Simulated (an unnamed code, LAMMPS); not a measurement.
# Hybrid functionals on liquid (K,Li)2CO3 at 900 K (180 atoms), part 2 of 4

Aim: see how levels and forces of liquid (K,Li)2CO3 at 900 K (180 atoms) change from semilocal to hybrid functionals, and at what cost.

unnamed code; Kohn-Sham DFT, PBE, PAW (set soft_2), plane waves.

The cell: 30 C, 90 O, 23 K and 37 Li. The starting topology of bonds comes from the classical model. Only the Γ point is sampled, in a cell whose shortest periodic width is 14 Å.

So far. Step 3 (Plane-wave single point): The r.m.s. force component of 2.4 eV/Å and the pressure of 5.8 GPa set the scale for the differences below.

**4. Functional HSE06**

HSE06 mixes in a quarter of exact exchange at short range, which counters self-interaction, at a higher cost.

This step: Kohn-Sham DFT, HSE06, PAW (set soft_2), plane waves (unnamed code).

input.yaml

```yaml
crystal:
  lattice:
    - [13.62692, 0.0, 0.0]
    - [0.0, 13.62692, 0.0]
    - [0.0, 0.0, 13.62692]
  atoms:
    [... the 180 atom lines of step 3 ...]
kpoints:
  mp_grid: { grid: [1, 1, 1] }
hamiltonian:
  xc: hse06
scf:
  occupations: { method: fixed }
output:
  forces: true
  stress: true
  populations: true
  dos:
    method: { smearing: { sigma: 0.08 } }
    de: 0.1
    projected: { site_lists: { C: [C], K: [K], Li: [Li], O: [O] } }
  eigenvalues: true
```

Run with:

```sh
> dft run input.yaml --threads 6 --pin off --max-ram 102400MiB --backend cuda --events-out ev --progress --plain --runs-dir out
```

Output:

```text
Warning: output.stress: scf.convergence.dr2_threshold = 1e-7 eV (the SCF's general default) is looser than the 1.6e-9 eV advised for a printed stress (1e-10 eV for each atom of the cell: 180, of which 16 are counted). What an SCF threshold leaves in a stress goes as its square root, and in the free energy as the threshold itself, and one threshold admits the most on a small cell: [...]
Warning: output.stress: scf.exx.energy_threshold = 1e-6 eV is looser than the 1.6e-7 eV advised for a stress under a hybrid functional (1e-8 eV for each atom of the cell: 180, of which 16 are counted). Every SCF of the exchange loop can meet its threshold on dr2 while the loop round them stops early: [...]
[...]
davidson cushion auto → on  (no smearing: the cushion is to keep the highest requested band from converging to the state above it; pin scf.eigensolver.cushion to override)
[...]
GPU FFT provider: cuFFT
GPU libraries: cuBLAS 13.8.2, cuFFT 12.4.0, cuSOLVER 12.3.4
Crystal: 180 atoms, lattice volume = 2530.423 Å³
Basis set: ecut = 420 eV, 49509 PW (Γ), exchange–correlation on 192×192×192 points (8 copies of the dense FFT grid, shifted against one another)
Bands: 669, of which v1, the nominal top of the filled ones, is band 489 counted from 1 (488 counted from 0)
Symmetry: 1 space group operations
[...]
k-points: 1
[...]
GPU buffer pool allocated for 884736 grid points (all kernels)
[...]
SCF iter   1: F=—  HF=-101603.327886 eV  |F-HF|=—  |Δ(HF+E_count)|=         —  Δρ=2.83e-3  dr2=2.77e-1  ethr=1.77e-3  ⟨swp⟩=13.0  Hψ=4686  notcnv=0  reapply=1
[...]
iter 5 solved again at ethr=2.12e-8 eV; its pass at ethr=3.38e-7 eV (dr2=2.07e-4 eV) is discarded
SCF iter   5: F=-101603.417362 eV  HF=-101603.417059 eV  |F-HF|=3.03e-4  |Δ(HF+E_count)|=   2.24e-3  Δρ=1.20e-4  dr2=2.10e-4  ethr=2.12e-8  ⟨swp⟩=4.0  Hψ=3455  notcnv=0
SCF 1 stopped early in 5 iterations: F = -101603.417362 eV  dr2 = 2.10e-4
[...]
GPU FFT provider: cuFFT
GPU libraries: cuBLAS 13.8.2, cuFFT 12.4.0, cuSOLVER 12.3.4
[...]
GPU buffer pool allocated for 884736 grid points (all kernels)
[...]
Exchange kernel: α = 0.2500, screened, ω = 0.2079 Å⁻¹, Wigner–Seitz truncation, v(0) = 1011.9970 eV·Å³, q-mesh 1×1×1, nearest image of the exchange supercell L = 13.63 Å, pair-density grid 72×72×72, without the augmentation charges, whose exchange is taken in its separable form (sized by the pseudopotential files, [...]
Frozen-core exchange: fock
SCF iter   1: F=—  HF=-101608.494595 eV  |F-HF|=—  |Δ(HF+E_count)|=         —  Δρ=8.32e-3  dr2=1.48e0  ethr=2.15e-7  ⟨swp⟩=13.0  Hψ=5375  notcnv=0  reapply=1
[...]
SCF iter   6: F=—  HF=-101608.322852 eV  |F-HF|=—  |Δ(HF+E_count)|=   1.20e-2  Δρ=4.15e-4  dr2=3.89e-3  ethr=6.12e-8  ⟨swp⟩=6.0  Hψ=2547  notcnv=0
SCF iter   7: F=-101608.321636 eV  HF=-101608.321675 eV  |F-HF|=3.90e-5  |Δ(HF+E_count)|=   1.18e-3  Δρ=7.27e-5  dr2=9.08e-5  ethr=6.12e-8  ⟨swp⟩=4.0  Hψ=2378  notcnv=0
SCF 2 stopped early in 7 iterations: F = -101608.321636 eV  dr2 = 9.08e-5
  Residual-converged pass: ⟨swp⟩=4.0  Hψ=1790  notcnv=0  max |occ|·‖R‖ = 6.1e-6 eV (tolerance 6.7e-6 eV)  dr2=9.11e-5  dr2_onsite=4.15e-6  max |Δocc| = 0.0e0
[...]
hybrid outer 1: dexx = +3.661e-1 eV, tail = 4.76e-4 eV
GPU FFT provider: cuFFT
GPU libraries: cuBLAS 13.8.2, cuFFT 12.4.0, cuSOLVER 12.3.4
GPU buffer pool allocated for 884736 grid points (all kernels)
[...]
Frozen-core exchange: fock
SCF iter   1: F=—  HF=-101608.319469 eV  |F-HF|=—  |Δ(HF+E_count)|=         —  Δρ=7.21e-5  dr2=9.06e-5  ethr=2.43e-7  ⟨swp⟩=8.0  Hψ=1786  notcnv=0
[...]
SCF iter   5: F=—  HF=-101608.319452 eV  |F-HF|=—  |Δ(HF+E_count)|=   9.85e-8  Δρ=1.82e-6  dr2=4.69e-8  ethr=1.36e-11  ⟨swp⟩=12.0  Hψ=2524  notcnv=0  reapply=1
SCF iter   6: F=-101608.319452 eV  HF=-101608.319452 eV  |F-HF|=1.31e-9  |Δ(HF+E_count)|=   1.26e-8  Δρ=3.99e-7  dr2=3.90e-9  ethr=1.54e-11 (applied; sched 4.62e-12)  ⟨swp⟩=3.0  Hψ=1480  notcnv=0
SCF 3 converged in 6 iterations: F = -101608.319452 eV  dr2 = 3.90e-9
[...]
hybrid outer 2: dexx = +9.051e-6 eV, tail = 5.51e-8 eV, Δε = 2.48e-3 eV (about 3.10e-5 eV left of the loop's levels), ΔF = 1.16e-2 eV/Å (tail 6.88e-4)
hybrid SCF converged: 2 outer / 13 inner (+5 warm-up), last move |dexx| = 9.05e-6 eV, tail = 5.51e-8 eV
Stability not checked: this state was not tested for a lower state beside it, because the functional holds exact exchange (a hybrid, or Hartree-Fock), whose exchange loop this test does not read (fock_operator; see scf.lower_state_search)
Free energy (F): -101608.319453 eV
Frozen-core exchange: fock
[...]
Internal energy: -101608.319453 eV  (E = F + TS)
E sigma→0 (E₀):  -101608.319453 eV
Fermi energy:    2.156956 eV
[...]
Σ components = -101608.319453   (vs F -101608.319453, Δ=-1.46e-11)
--- Forces (eV/Å), atoms counted from 1 ---
  atom   1  C      3.13102237     3.22494251     3.33865514
  atom   2  O      0.66293281    -3.51024558    -4.17716118
  atom   3  O     -1.98019629     0.66161480     0.56958953
  atom   4  O     -0.91922112    -0.44761661     0.84984797
[...]
atom 180  Li     0.03801304     0.15952518    -0.67121489
  max |Σ_I F_I| component: 3.00e-4 eV/Å
--- Stress (GPa, compression-positive) ---
        2.716815      -0.421657      -0.658579
       -0.421658       2.736124       0.611943
       -0.658580       0.611944       2.556377
  P = ⅓ Tr σ = 2.6698 GPa (26.698 kbar)
--- Band table (eV) ---
[...]
--- Löwdin populations: 180 sites ---
  site symbol       q [e]
     0      C      3.2915
     1      O      6.6794
     2      O      6.7424
[...]
179     Li      2.2316
  spilling = 0.009155 (of n_electrons = 978.000000)
```

Run time: 2.4 min. Hardware: 1 × NVIDIA H100 80GB HBM3 with 6 threads of AMD EPYC 7R13 (Zen 3), shared host; peak memory 9.1 GiB.

That memory is the host's; the program planned up to 8.7 GiB on the GPU.

The program notes that the exchange threshold is loose for the stress and the SCF threshold is loose for the stress.

Forces differ from the reference by 425 meV/Å r.m.s., 18 % of their size; the pressure by -3.1 GPa and the gap by +1.7 eV. It took 2.4 min and 18 cycles; the reference's time can't be set against it, since the two runs asked for unlike analyses.

Numbers from this run:

| Item | Value |
| --- | --- |
| free energy | -101608.3195 eV |
| free energy per atom | -564.4907 eV/atom |
| SCF cycles | 18 |
| pressure | 2.67 GPa |
| r.m.s. force component | 2.285 eV/Å |
| longest force | 13.91 eV/Å |
| Fermi energy | 2.157 eV |
| gap (highest filled to lowest empty level) | 3.798 eV |
| spilling of the projection | 0.009155 |

Length of the force by element and coordination:

| element | coordination | atoms | mean length of the force (eV/Å) | spread | least | most |
| --- | --- | --- | --- | --- | --- | --- |
| C | all | 30 | 5.47 | 1.88 | 2.57 | 10.1 |
| K | all | 23 | 0.528 | 0.234 | 0.0524 | 1.13 |
| K | 3 | 2 | 0.394 | 0.0647 | 0.329 | 0.459 |
| K | 4 | 2 | 0.669 | 0.279 | 0.39 | 0.947 |
| K | 5 | 6 | 0.610 | 0.236 | 0.463 | 1.13 |
| K | 6 | 12 | 0.526 | 0.187 | 0.112 | 0.783 |
| K | 7 | 1 | 0.0524 | 0 | 0.0524 | 0.0524 |
| Li | all | 37 | 0.736 | 0.284 | 0.150 | 1.35 |
| Li | 2 | 1 | 0.737 | 0 | 0.737 | 0.737 |
| Li | 3 | 3 | 0.880 | 0.266 | 0.507 | 1.10 |
| Li | 4 | 14 | 0.694 | 0.256 | 0.190 | 1.09 |
| Li | 5 | 18 | 0.777 | 0.279 | 0.280 | 1.35 |
| Li | 6 | 1 | 0.150 | 0 | 0.150 | 0.150 |
| O | all | 90 | 3.73 | 2.43 | 0.695 | 13.9 |
| O | 2 | 3 | 2.53 | 0.857 | 1.33 | 3.27 |
| O | 3 | 13 | 2.91 | 1.09 | 1.44 | 5.00 |
| O | 4 | 41 | 3.83 | 2.51 | 0.695 | 13.9 |
| O | 5 | 31 | 3.95 | 2.70 | 1.10 | 12.3 |
| O | 6 | 2 | 5.50 | 1.95 | 3.55 | 7.45 |

Löwdin charges by element and coordination (they lack the spilled electrons, 0.050 e an atom on average):

| element | coordination | atoms | mean charge (e) | spread | least | most |
| --- | --- | --- | --- | --- | --- | --- |
| C | all | 30 | 0.704 | 0.019 | 0.650 | 0.737 |
| K | all | 23 | 0.86 | 0.0138 | 0.836 | 0.893 |
| K | 3 | 2 | 0.877 | 0.0035 | 0.873 | 0.880 |
| K | 4 | 2 | 0.863 | 7.0e-4 | 0.862 | 0.864 |
| K | 5 | 6 | 0.869 | 0.0117 | 0.857 | 0.893 |
| K | 6 | 12 | 0.854 | 0.0121 | 0.836 | 0.881 |
| K | 7 | 1 | 0.843 | 0 | 0.843 | 0.843 |
| Li | all | 37 | 0.786 | 0.0152 | 0.764 | 0.824 |
| Li | 2 | 1 | 0.805 | 0 | 0.805 | 0.805 |
| Li | 3 | 3 | 0.807 | 0.0134 | 0.791 | 0.824 |
| Li | 4 | 14 | 0.79 | 0.0138 | 0.772 | 0.815 |
| Li | 5 | 18 | 0.779 | 0.0117 | 0.764 | 0.802 |
| Li | 6 | 1 | 0.793 | 0 | 0.793 | 0.793 |
| O | all | 90 | -0.678 | 0.0427 | -0.777 | -0.573 |
| O | 2 | 3 | -0.642 | 0.046 | -0.707 | -0.607 |
| O | 3 | 13 | -0.682 | 0.0152 | -0.711 | -0.660 |
| O | 4 | 41 | -0.679 | 0.0483 | -0.777 | -0.573 |
| O | 5 | 31 | -0.679 | 0.0421 | -0.755 | -0.579 |
| O | 6 | 2 | -0.674 | 0.008 | -0.682 | -0.666 |

States in the cell by windows of 1 eV, zero at the Fermi level; the larger projections on atomic orbitals stand beside the total:

| from (eV) | to (eV) | total | O p | C p | O s | K p |
| --- | --- | --- | --- | --- | --- | --- |
| -18 | -16 | 0.0 | 0.0 | 0.0 | 0.0 | 0.0 |
| -16 | -15 | 2.1 | 0.0 | 0.0 | 0.0 | 2.0 |
| -15 | -14 | 59.3 | 0.6 | 0.1 | 0.1 | 58.3 |
| -14 | -13 | 64.4 | 0.8 | 0.1 | 0.1 | 63.2 |
| -13 | -12 | 12.2 | 0.3 | 0.0 | 0.0 | 11.8 |
| -12 | -11 | 0.0 | 0.0 | 0.0 | 0.0 | 0.0 |
| -11 | -10 | 0.1 | 0.0 | 0.0 | 0.0 | 0.0 |
| -10 | -9 | 30.6 | 17.5 | 0.4 | 7.9 | 0.2 |
| -9 | -8 | 42.0 | 24.7 | 3.5 | 9.2 | 0.4 |
| -8 | -7 | 104.7 | 67.8 | 22.2 | 11.0 | 0.5 |
| -7 | -6 | 62.6 | 40.5 | 13.6 | 6.6 | 0.4 |
| -6 | -5 | 0.0 | 0.0 | 0.0 | 0.0 | 0.0 |
| -5 | -4 | 4.5 | 4.2 | 0.0 | 0.0 | 0.0 |
| -4 | -3 | 77.9 | 73.8 | 0.3 | 0.3 | 0.2 |
| -3 | -2 | 129.3 | 124.8 | 0.4 | 0.3 | 0.3 |
| -2 | -1 | 57.1 | 55.7 | 0.1 | 0.1 | 0.1 |
| -1 | 0 | 30.2 | 29.7 | 0.0 | 0.0 | 0.0 |
| 0 | 1 | 1.0 | 0.9 | 0.0 | 0.0 | 0.0 |
| 1 | 3 | 0.0 | 0.0 | 0.0 | 0.0 | 0.0 |
| 3 | 4 | 2.3 | 0.3 | 0.3 | 0.2 | 0.0 |
| 4 | 5 | 13.0 | 2.0 | 2.0 | 0.8 | 0.0 |

The curve was stored every 0.10 eV, coarse against its broadening of 0.08 eV, so these counts are rough.

With fixed occupations the program's Fermi level is the highest filled level; weight inside the gap is the broadening of levels at its edges.

Between -26 and -18 eV lie 176 more states.

The stored curve holds about 854 of the 978 electrons; the rest, give or take the few that broadening carries across the Fermi level, lie in deeper levels below its range.

The levels nearest the highest filled one (over half full), pooled over k-points and spins:

| level less the highest filled one (eV) | occupation |
| --- | --- |
| -0.697 | 2 |
| -0.676 | 2 |
| -0.652 | 2 |
| -0.65 | 2 |
| -0.575 | 2 |
| 0 | 2 |
| 3.80 | 0 |
| 4.06 | 0 |
| 4.40 | 0 |
| 4.55 | 0 |
| 4.66 | 0 |
| 4.83 | 0 |

**5. Functional r2SCAN (500 eV)**

The meta-GGA r2SCAN uses the kinetic energy density as well as the density and its gradient. Besides, the cutoff goes from 420 to 500 eV.

This step: Kohn-Sham DFT, r2SCAN, PAW (set soft_2), plane waves (unnamed code).

input.yaml: that of step 4 with these lines changed.

```diff
@@ -10,3 +10,3 @@
 hamiltonian:
-  xc: hse06
+  xc: r2scan
 scf:
```

Output:

```text
[...]
GPU FFT provider: cuFFT
GPU libraries: cuBLAS 13.8.2, cuFFT 12.4.0, cuSOLVER 12.3.4
Crystal: 180 atoms, lattice volume = 2530.423 Å³
Basis set: ecut = 500 eV, 64229 PW (Γ), exchange–correlation on 400×400×400 points (64 copies of the dense FFT grid, shifted against one another)
Bands: 669, of which v1, the nominal top of the filled ones, is band 489 counted from 1 (488 counted from 0)
Symmetry: 1 space group operations
[...]
k-points: 1
[...]
GPU buffer pool allocated for 1000000 grid points (all kernels)
[...]
SCF iter   1: F=—  HF=-101857.091579 eV  |F-HF|=—  |Δ(HF+E_count)|=         —  Δρ=8.61e-3  dr2=1.77e0  dr2_τ=1.78e1  ethr=1.77e-3  ⟨swp⟩=5.0  Hψ=2358  notcnv=0  defer=178
[...]
SCF iter  10: F=—  HF=-101860.174362 eV  |F-HF|=—  |Δ(HF+E_count)|=   5.77e-7  Δρ=2.55e-6  dr2=1.60e-7  dr2_τ=2.27e-8  ethr=1.02e-11  ⟨swp⟩=17.0  Hψ=4520  notcnv=0
SCF iter  11: F=-101860.174362 eV  HF=-101860.174362 eV  |F-HF|=1.90e-8  |Δ(HF+E_count)|=   1.06e-7  Δρ=6.25e-7  dr2=1.17e-8  dr2_τ=1.09e-9  ethr=1.02e-11  ⟨swp⟩=5.0  Hψ=2318  notcnv=0
SCF 1 converged in 11 iterations: F = -101860.174362 eV  dr2 = 1.17e-8
[...]
SCF converged after 11 iterations
Free energy (F): -101860.174362 eV
[...]
Internal energy: -101860.174362 eV  (E = F + TS)
E sigma→0 (E₀):  -101860.174362 eV
Fermi energy:    3.043071 eV
[...]
Σ components = -101860.174362   (vs F -101860.174362, Δ=0.00e0)
--- Forces (eV/Å), atoms counted from 1 ---
  atom   1  C      2.92753302     3.05554297     3.31696813
  atom   2  O      0.89163895    -3.68213097    -4.52664542
  atom   3  O     -2.25431889     0.95088431     0.60508392
  atom   4  O     -0.57237111    -0.45089264     1.23998088
[...]
atom 180  Li     0.03714583     0.18161170    -0.67867633
  max |Σ_I F_I| component: 2.26e-4 eV/Å
--- Stress (GPa, compression-positive) ---
        3.341169      -0.508808      -0.546036
       -0.508806       3.117321       0.480127
       -0.546036       0.480127       3.136979
  P = ⅓ Tr σ = 3.1985 GPa (31.985 kbar)
--- Band table (eV) ---
[...]
--- Löwdin populations: 180 sites ---
  site symbol       q [e]
     0      C      3.3007
     1      O      6.6766
     2      O      6.7381
[...]
179     Li      2.2342
  spilling = 0.009100 (of n_electrons = 978.000000)
```

It took 9.6 s on 1 × NVIDIA H100 80GB HBM3 with 6 threads; peak memory 1.8 GiB.

That memory is the host's; the program planned up to 8.2 GiB on the GPU.

Forces differ from the reference by 230 meV/Å r.m.s., 9.6 % of their size; the pressure by -2.6 GPa and the gap by +0.49 eV. It took 9.6 s and 11 cycles; the reference's time can't be set against it, since the two runs asked for unlike analyses.

**6. Functional LDA**

LDA has no gradient correction and tends to overbind.

This step: Kohn-Sham DFT, LDA, PAW (set soft_2), plane waves (unnamed code).

input.yaml: that of step 5 with these lines changed.

```diff
@@ -10,3 +10,3 @@
 hamiltonian:
-  xc: r2scan
+  xc: lda
 scf:
```

Output:

```text
[...]
GPU FFT provider: cuFFT
GPU libraries: cuBLAS 13.8.2, cuFFT 12.4.0, cuSOLVER 12.3.4
Crystal: 180 atoms, lattice volume = 2530.423 Å³
Basis set: ecut = 420 eV, 49509 PW (Γ)
Bands: 669, of which v1, the nominal top of the filled ones, is band 489 counted from 1 (488 counted from 0)
Symmetry: 1 space group operations
[...]
k-points: 1
[...]
GPU buffer pool allocated for 884736 grid points (all kernels)
[...]
SCF iter   1: F=—  HF=-99201.967457 eV  |F-HF|=—  |Δ(HF+E_count)|=         —  Δρ=1.07e-2  dr2=2.55e0  ethr=1.77e-3  ⟨swp⟩=5.0  Hψ=2336  notcnv=0  defer=178
[...]
SCF iter  10: F=—  HF=-99201.039994 eV  |F-HF|=—  |Δ(HF+E_count)|=   2.80e-7  Δρ=2.81e-6  dr2=2.14e-7  ethr=1.68e-10  ⟨swp⟩=2.0  Hψ=921  notcnv=0  defer=177
SCF iter  11: F=-99201.039994 eV  HF=-99201.039994 eV  |F-HF|=2.08e-9  |Δ(HF+E_count)|=   1.56e-7  Δρ=1.43e-6  dr2=5.34e-8  ethr=1.02e-11  ⟨swp⟩=16.0  Hψ=4323  notcnv=0
SCF 1 converged in 11 iterations: F = -99201.039994 eV  dr2 = 5.34e-8
[...]
SCF converged after 11 iterations
Free energy (F): -99201.039994 eV
[...]
Internal energy: -99201.039994 eV  (E = F + TS)
E sigma→0 (E₀):  -99201.039994 eV
Fermi energy:    3.066854 eV
[...]
Σ components = -99201.039994   (vs F -99201.039994, Δ=0.00e0)
--- Forces (eV/Å), atoms counted from 1 ---
  atom   1  C      2.85605115     2.97748527     3.29557782
  atom   2  O      0.77289117    -3.40050847    -4.35747081
  atom   3  O     -1.98314533     0.86575006     0.46858884
  atom   4  O     -0.63211875    -0.50512647     1.06663349
[...]
atom 180  Li     0.02568732     0.16987591    -0.65687468
  max |Σ_I F_I| component: 1.22e-4 eV/Å
--- Stress (GPa, compression-positive) ---
        0.689710      -0.453567      -0.590773
       -0.453567       0.656954       0.538685
       -0.590773       0.538685       0.467581
  P = ⅓ Tr σ = 0.6047 GPa (6.047 kbar)
--- Band table (eV) ---
[...]
--- Löwdin populations: 180 sites ---
  site symbol       q [e]
     0      C      3.3627
     1      O      6.6379
     2      O      6.6985
[...]
179     Li      2.2561
  spilling = 0.009808 (of n_electrons = 978.000000)
```

Run time: 6.2 s. Hardware: 1 × NVIDIA H100 80GB HBM3 with 6 threads; peak memory 1.4 GiB; 9.5 s of CPU time.

That memory is the host's; the program planned up to 6.9 GiB on the GPU.

Forces differ from the reference by 312 meV/Å r.m.s., 13 % of their size; the pressure by -5.2 GPa and the gap by -0.17 eV.

(Part 2 of 4 ends here.)

[Logs are printed without paths, hosts, clocks, repeated set-up lines and the standing remarks that a program may print on its own settings, such as how far it seeks lower states.]

[Hosts, paths, dates, database ids (printed as entryN), source tags and the programs' standing remarks are cut or masked in the printed files.]
